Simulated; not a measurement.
## MoS2/WS2 (heterobilayer): band gap by G0W0 on PBEsol

How far does one-shot GW move the PBEsol gap of MoS2/WS2 (heterobilayer)?

Program: an electronic-structure code. Level of theory: PBEsol, then G0W0 on it, plane waves, PAW. Results are calculated unless marked as measured.

### 1. The starting structure

The cell holds 6 atoms: 1 Mo, 4 S and 1 W. Its edges and angles: a = 3.119 Å, b = 3.119 Å, c = 41.100 Å, α = 90.0°, β = 90.0°, γ = 120.0°. Regions: layer 1 (MoS2), 3 atoms (1 Mo and 2 S); layer 2 (WS2), 3 atoms (1 W and 2 S). Vacuum lies along c.

The structure was relaxed with PBEsol-D3(BJ). The runs that relaxed it are not among those shown. Spin-orbit coupling is left out unless a step names it. The default PAW set here is soft_2. Its files were made with PBE. The Coulomb interaction is cut off across the vacuum.

### 2. Bands along the symmetry lines

Levels along a band path and on the mesh show where this functional puts the band edges.

This step: DFT, PBEsol, plane waves, PAW.

input.yaml reads:

```yaml
crystal:
  lattice:
    - [3.1189453554, 0.0, 0.0]
    - [-1.5594726777, 2.7010859108, 0.0]
    - [0.0, 0.0, 41.1]
  atoms:
    - { symbol: Mo, position: [0.3333333333, 0.6666666667, 0.4289280435] }
    - { symbol: S, position: [0.6666666667, 0.3333333333, 0.4668420277] }
    - { symbol: S, position: [0.6666666667, 0.3333333333, 0.3908931614] }
    - { symbol: W, position: [0.6666666667, 0.3333333333, 0.5708338838] }
    - { symbol: S, position: [0.0, 0.0, 0.6091068386] }
    - { symbol: S, position: [0.0, 0.0, 0.5325908099] }
  periodic: [true, true, false]
kpoints:
  mp_grid: { grid: [9, 9, 1] }
  band_path:
    path:
      - [0, 0, 0]
      - [0.5, 0, 0]
      - [0.3333333333333, 0.3333333333333, 0]
      - [0, 0, 0]
    npoints: 10
hamiltonian:
  xc: pbesol
scf:
  occupations: { method: fermi_dirac, width: 0.02 }
  n_extra_bands: 6
output:
  eigenvalues: true
  write_density: true
  write_potential: true
  elf: true
  volumetric_format: npy
```

Run with:

```bash
$ dft run input.yaml --threads 3 --pin off --max-ram 92160MiB --backend cuda --events-out ev --progress --plain --runs-dir out --devices 1 --max-vram 13GiB  # rebuilt from the run's record
```

Numbers of over 12 decimals in the logs are rounded to 6 here.

The program printed:

```text
scf.n_extra_bands = 6 over 26 filled bands (N_el = 52.0): the run solves 32 bands
GPUs: using 1 of 1 available (devices: 1).
Engine: dft, x86_64-unknown-linux-gnu
Pseudopotentials: kind: paw
Pseudopotential: Mo, paw, valence charge 14, recommended cutoff 420 eV (normal), Mo.paw
Pseudopotential: S, paw, valence charge 6, recommended cutoff 420 eV (normal), S.paw
Pseudopotential: W, paw, valence charge 14, recommended cutoff 420 eV (normal), W.paw
Functional definition: PBEsol
  exchange = pbesol_x
  correlation = pbesol_c
device memory: the entry about to start is reckoned to put 3.0 GiB on a device that reports 58.9 GiB free (of which the cap on the GPU budget leaves the run 13.0 GiB)
GPU FFT provider: cuFFT
GPU libraries: cuBLAS 13.8.2, cuFFT 12.4.0, cuSOLVER 12.3.4
Crystal: 6 atoms, lattice volume = 346.249 Å³
Basis set: ecut = 420 eV, 6713 PW (Γ)
Bands: 32, of which v1, the nominal top of the filled ones, is band 26 counted from 1 (25 counted from 0)
Symmetry: 6 space group operations
Space group: P3m1 (ITA 156), of the structure as read, at distance tolerance 7.0e-5 Å
k-points: 12 of 81 (time reversal used)
Non-local potential: Mo, projectors of the file, l = 0: 3, l = 1: 2, l = 2: 2, l = 3: 1
Non-local potential: S, projectors of the file, l = 0: 2, l = 1: 2, l = 2: 2
Non-local potential: W, projectors of the file, l = 0: 3, l = 1: 2, l = 2: 2, l = 3: 1
PAW form: soft (Blöchl's): semilocal exchange-correlation on the pseudo side does not see the compensation charge
PAW frozen core: Mo, regenerated for the run's functional, and the local potential with it (the file was generated under x = pbe(κ = 0.804, μ = 0.219515), c = pbe(β = 0.066725))
PAW frozen core: S, regenerated for the run's functional, and the local potential with it (the file was generated under x = pbe(κ = 0.804, μ = 0.219515), c = pbe(β = 0.066725))
PAW frozen core: W, regenerated for the run's functional, and the local potential with it (the file was generated under x = pbe(κ = 0.804, μ = 0.219515), c = pbe(β = 0.066725))
PAW one-centre angular grid: Mo, 590 points (default); XC on 64 Gauss nodes
PAW one-centre angular grid: S, 110 points (default); XC on 64 Gauss nodes
PAW one-centre angular grid: W, 590 points (default); XC on 64 Gauss nodes
Initial density: superposition of atomic densities (neutral atoms: chi_scale 0, normalization atom), corrected by the library's trained network
Initial wavefunctions: pseudopotential atomic-orbital guess
GPU buffer pool allocated for 165888 grid points (all kernels)
GPU transforms: local potential and band sums: pruned to the plane-wave sphere, on 24×24×288
Functional: x = pbesol(κ = 0.804, μ = 0.123457), c = pbesol(β = 0.046)
SCF iter   1: F=—  HF=-18699.170523 eV  |F-HF|=—  |Δ(HF+E_count)|=         —  Δρ=4.43e-3  dr2=1.30e-1  ethr=1.77e-3  ⟨swp⟩=16.8  Hψ=3216  notcnv=0
preconditioner: auto → Resta (q_TF=auto, 1.989 Å⁻¹)  ε∞=3.1  [insulator: Δε(μ)=1.150 eV  Ē_g=8.222 eV  σ=0.020 eV  W_gap=1.00  n_scr=26 (ndim 8)  ℏωp=12.0 eV  f_vac=0.693  D(μ)=0.00/eV (n_scr^D=0)  ε∞_Penn≈3.1  vacuum switching on, ρ_ref=4.9e-3 e/Å³]
SCF iter   2: F=—  HF=-18699.172283 eV  |F-HF|=—  |Δ(HF+E_count)|=   1.76e-3  Δρ=2.65e-3  dr2=8.32e-2  ethr=2.50e-4  ⟨swp⟩=4.8  Hψ=1049  notcnv=0  defer=24
SCF iter   3: F=—  HF=-18699.164770 eV  |F-HF|=—  |Δ(HF+E_count)|=   7.51e-3  Δρ=1.45e-3  dr2=4.58e-3  ethr=1.60e-4  ⟨swp⟩=3.5  Hψ=657  notcnv=0  defer=26
SCF iter   4: F=—  HF=-18699.167018 eV  |F-HF|=—  |Δ(HF+E_count)|=   2.25e-3  Δρ=7.25e-4  dr2=3.51e-3  ethr=8.81e-6  ⟨swp⟩=4.8  Hψ=1158  notcnv=0
SCF iter   5: F=—  HF=-18699.167249 eV  |F-HF|=—  |Δ(HF+E_count)|=   2.31e-4  Δρ=1.77e-4  dr2=2.56e-4  ethr=6.76e-6  ⟨swp⟩=3.4  Hψ=743  notcnv=0
SCF iter   6: F=—  HF=-18699.167227 eV  |F-HF|=—  |Δ(HF+E_count)|=   2.18e-5  Δρ=8.88e-5  dr2=8.05e-5  ethr=4.92e-7  ⟨swp⟩=3.2  Hψ=815  notcnv=0
SCF iter   7: F=—  HF=-18699.167501 eV  |F-HF|=—  |Δ(HF+E_count)|=   2.74e-4  Δρ=3.85e-5  dr2=1.68e-5  ethr=1.55e-7  ⟨swp⟩=3.1  Hψ=746  notcnv=0
SCF iter   8: F=—  HF=-18699.167502 eV  |F-HF|=—  |Δ(HF+E_count)|=   6.04e-7  Δρ=1.98e-5  dr2=3.25e-6  ethr=3.24e-8  ⟨swp⟩=2.9  Hψ=685  notcnv=0
SCF iter   9: F=—  HF=-18699.167502 eV  |F-HF|=—  |Δ(HF+E_count)|=   1.95e-7  Δρ=9.22e-6  dr2=4.84e-7  ethr=6.26e-9  ⟨swp⟩=3.3  Hψ=782  notcnv=0
SCF iter  10: F=-18699.167502 eV  HF=-18699.167502 eV  |F-HF|=1.33e-8  |Δ(HF+E_count)|=   1.89e-7  Δρ=2.92e-6  dr2=4.66e-8  ethr=1.92e-10  ⟨swp⟩=4.7  Hψ=1675  notcnv=0
SCF 1 converged in 10 iterations: F = -18699.167502 eV  dr2 = 4.66e-8
  greatest PAW one-centre occupation: 1.000 electrons in one spin orbital (limit 2), on the W atom at site 3 (counted from 0), in its partial waves of l = 0
device memory: the entry about to start is reckoned to put 3.9 GiB on a device that reports 60.9 GiB free (of which the cap on the GPU budget leaves the run 13.0 GiB)
NSCF: frozen V_eff on 31 k-points
WARN: The output density's exchange-correlation potential varies sharply where the density is thin. Do not read a vacuum level from v_tot or v_xc, or from such a field of the output density. On a cell that repeats whose density bears no net charge and no dipole along the vacuum's axis use v_es (v_loc + v_h of the components); under efield.dipole_correction with no amplitude use v_es + v_field, which holds any externa [...]
SCF converged after 10 iterations
Free energy (F): -18699.167502 eV
Harris-Foulkes:  -18699.167502 eV  (|F-HF|=1.33e-8)
Internal energy: -18699.167502 eV  (E = F + TS)
E sigma→0 (E₀):  -18699.167502 eV
Fermi energy:    -4.609135 eV
--- Per-component energies (eV) ---
  E_band       = -1200.967292
  E_kinetic    = 1326.851394
  E_local      = -196269.791594  (includes V_loc(G=0)·N_el)
  E_nonlocal   = 261.995619
  E_hartree    = 97296.948510
  E_xc         = -835.868463
  E_vxc        = -821.503202  (∫ρ·V_xc dr)
  E_paw        = -13916.625713  (= ΣΔE_a)
  E_vpaw       = -292.363385  (= ΣTr[D̂ρ^β])
  E_aug_tail   = -0.000033  (compensation charges beyond the density's cutoff)
  E_ewald      = 93436.643889
  E_core_change = 0.678889  (= ΣΔE_core)
  E_smearing   = -0.000000  (= −TS)
  E_closure    = -0.000000  (closes the sum)
  Σ components = -18699.167502   (vs F -18699.167502, Δ=0.00e0)
--- Band table (eV; the first three rows and the last of 12) ---
  k-point 0: bands = [... 22 lower, -7.3011, -7.2289, -6.2362, -5.1751, -2.9843, -2.9843, -2.7545, -2.7545, ... 2 higher]
  k-point 1: bands = [... 22 lower, -7.2536, -6.7845, -6.2621, -5.5386, -3.1726, -3.1306, -2.9765, -2.9702, ... 2 higher]
  k-point 2: bands = [... 22 lower, -7.5389, -6.9664, -6.6265, -6.4336, -3.7628, -3.3524, -3.3053, -3.0571, ... 2 higher]
  k-point 11: bands = [... 22 lower, -8.3166, -8.0389, -5.8552, -5.8081, -3.9934, -3.7463, -2.9016, -2.6454, ... 2 higher]
```

Wall time 6.6 s (1 × NVIDIA H100 80GB HBM3 (shared by 6 runs) with 3 threads of AMD EPYC 7R13 (Zen 3), shared host); peak memory 1 GiB.

Reading the cycles: dr2 is the Hartree energy of the density residual (eV), the measure of convergence; HF is the Harris–Foulkes estimate of the energy, which meets the free energy F at convergence.

This step gave:

- filled bands: 26
- gap: 1.106 eV
- valence top at: Γ
- conduction bottom at: k = (0.167, 0.167, 0.000)
- least direct gap: 1.815 eV
- cell height: 41.10 Å
- thickness between outer atoms: 8.969 Å
- ionisation potential (top face): 5.090 eV
- electron affinity (top face): 3.985 eV

Over mesh and path the gap is 1.106 eV, from k = Γ to k = (0.167, 0.167, 0.000). The least direct gap found is 1.815 eV, at k = (0.333, 0.333, 0.000). On the 9×9×1 mesh alone the same run gives 1.182 eV, so that mesh misses an edge of PBEsol: 1.182 − 1.106 = +0.076 eV. The program's warnings for this run: xc potential rough in thin density.

The electronic bands at the labelled points (eV, zero at the top of the highest nominally filled band):

| point | band 23 | band 24 | band 25 | band 26 | band 27 | band 28 | band 29 | band 30 |
| --- | --- | --- | --- | --- | --- | --- | --- | --- |
| Γ | -2.13 | -2.05 | -1.06 | 0.00 | 2.19 | 2.19 | 2.42 | 2.42 |
| halfway | -2.40 | -1.90 | -1.62 | -1.45 | 1.39 | 1.75 | 1.90 | 2.07 |
| M | -1.81 | -1.63 | -1.52 | -1.38 | 1.78 | 2.29 | 2.50 | 2.74 |
| halfway | -2.87 | -2.59 | -1.09 | -0.97 | 1.64 | 2.13 | 2.56 | 2.76 |
| K | -3.14 | -2.86 | -0.68 | -0.63 | 1.18 | 1.43 | 2.27 | 2.53 |
| halfway | -2.04 | -1.69 | -1.55 | -1.51 | 1.11 | 1.51 | 1.94 | 2.12 |
| Γ | -2.13 | -2.05 | -1.06 | 0.00 | 2.19 | 2.19 | 2.42 | 2.42 |

Valence density in the ca plane at fractional y = 0.333, with atoms of S and W within 0.2 Å of it. It is the smooth field of the valence electrons, not physical close to the nuclei.

Ten steps, logarithmic in the rise over the least value, from '0' (0.0 e/Å³) to '9' (5.0 e/Å³), each cell a mean:
```
13466654445666542223445787654432100000000000
24666664445666653222346999854321000000000000
24663665445645653212347999963221000000000000
24666664445666653222346999854321000000000000
13456654445565532223445677544432100000000000
01234445654444321234554444455543100000000000
01123345664333211245554444455543100000000000
01344445554444321234554444455543100000000000
```
Columns run along c (16.0 Å, from fractional 0.36 to 0.75 of the cell), rows up along a (3.1 Å). Atoms in or near the plane, at fractional coordinates: S at (0.47, 0.67), S at (0.39, 0.67), W at (0.57, 0.67).

Electrostatic potential energy in the ca plane at fractional y = 0.333, with atoms of S and W within 0.2 Å of it. With pseudopotentials it is smooth inside the atoms' cores, unlike the true potential.

Ten even steps from '0' (-48 eV) to '9' (0 eV), each cell a mean:
```
99999999999999999975457878864478999988631257
99999999999999999841115888721127999997300016
99999999999999999831304888612216999997200005
99999999999999999851116888721137999998400016
99999999999999999986567777875579999988742357
99999999999999999999888656788899998877887788
99999999999999999999987545789999998767888888
99999999999999999998888666788899999878877788
```
Columns run along c (16.0 Å, from fractional 0.22 to 0.60 of the cell; values clipped at the 3rd and 97th percentile), rows up along a (3.1 Å). Atoms in or near the plane, at fractional coordinates: S at (0.47, 0.67), S at (0.39, 0.67), W at (0.57, 0.67).

(Continued in part 2 of 2.)

[Paths, hosts, dates, memory and timing lines, banners, echoed tables and standing remarks are left out of the program output.]

[Logs are printed without paths, hosts, clocks, repeated set-up lines and the standing remarks that a program may print on its own settings, such as how far it seeks lower states.]

[Runs of the session that timed out or met a known fault of the program may be left out.]

[Cells called generated may have been cut or substituted from an entry of the Crystallography Open Database or the Materials Project.]

[Hosts, paths, dates, database ids (printed as entryN), source tags and the programs' standing remarks are cut or masked in the printed files.]
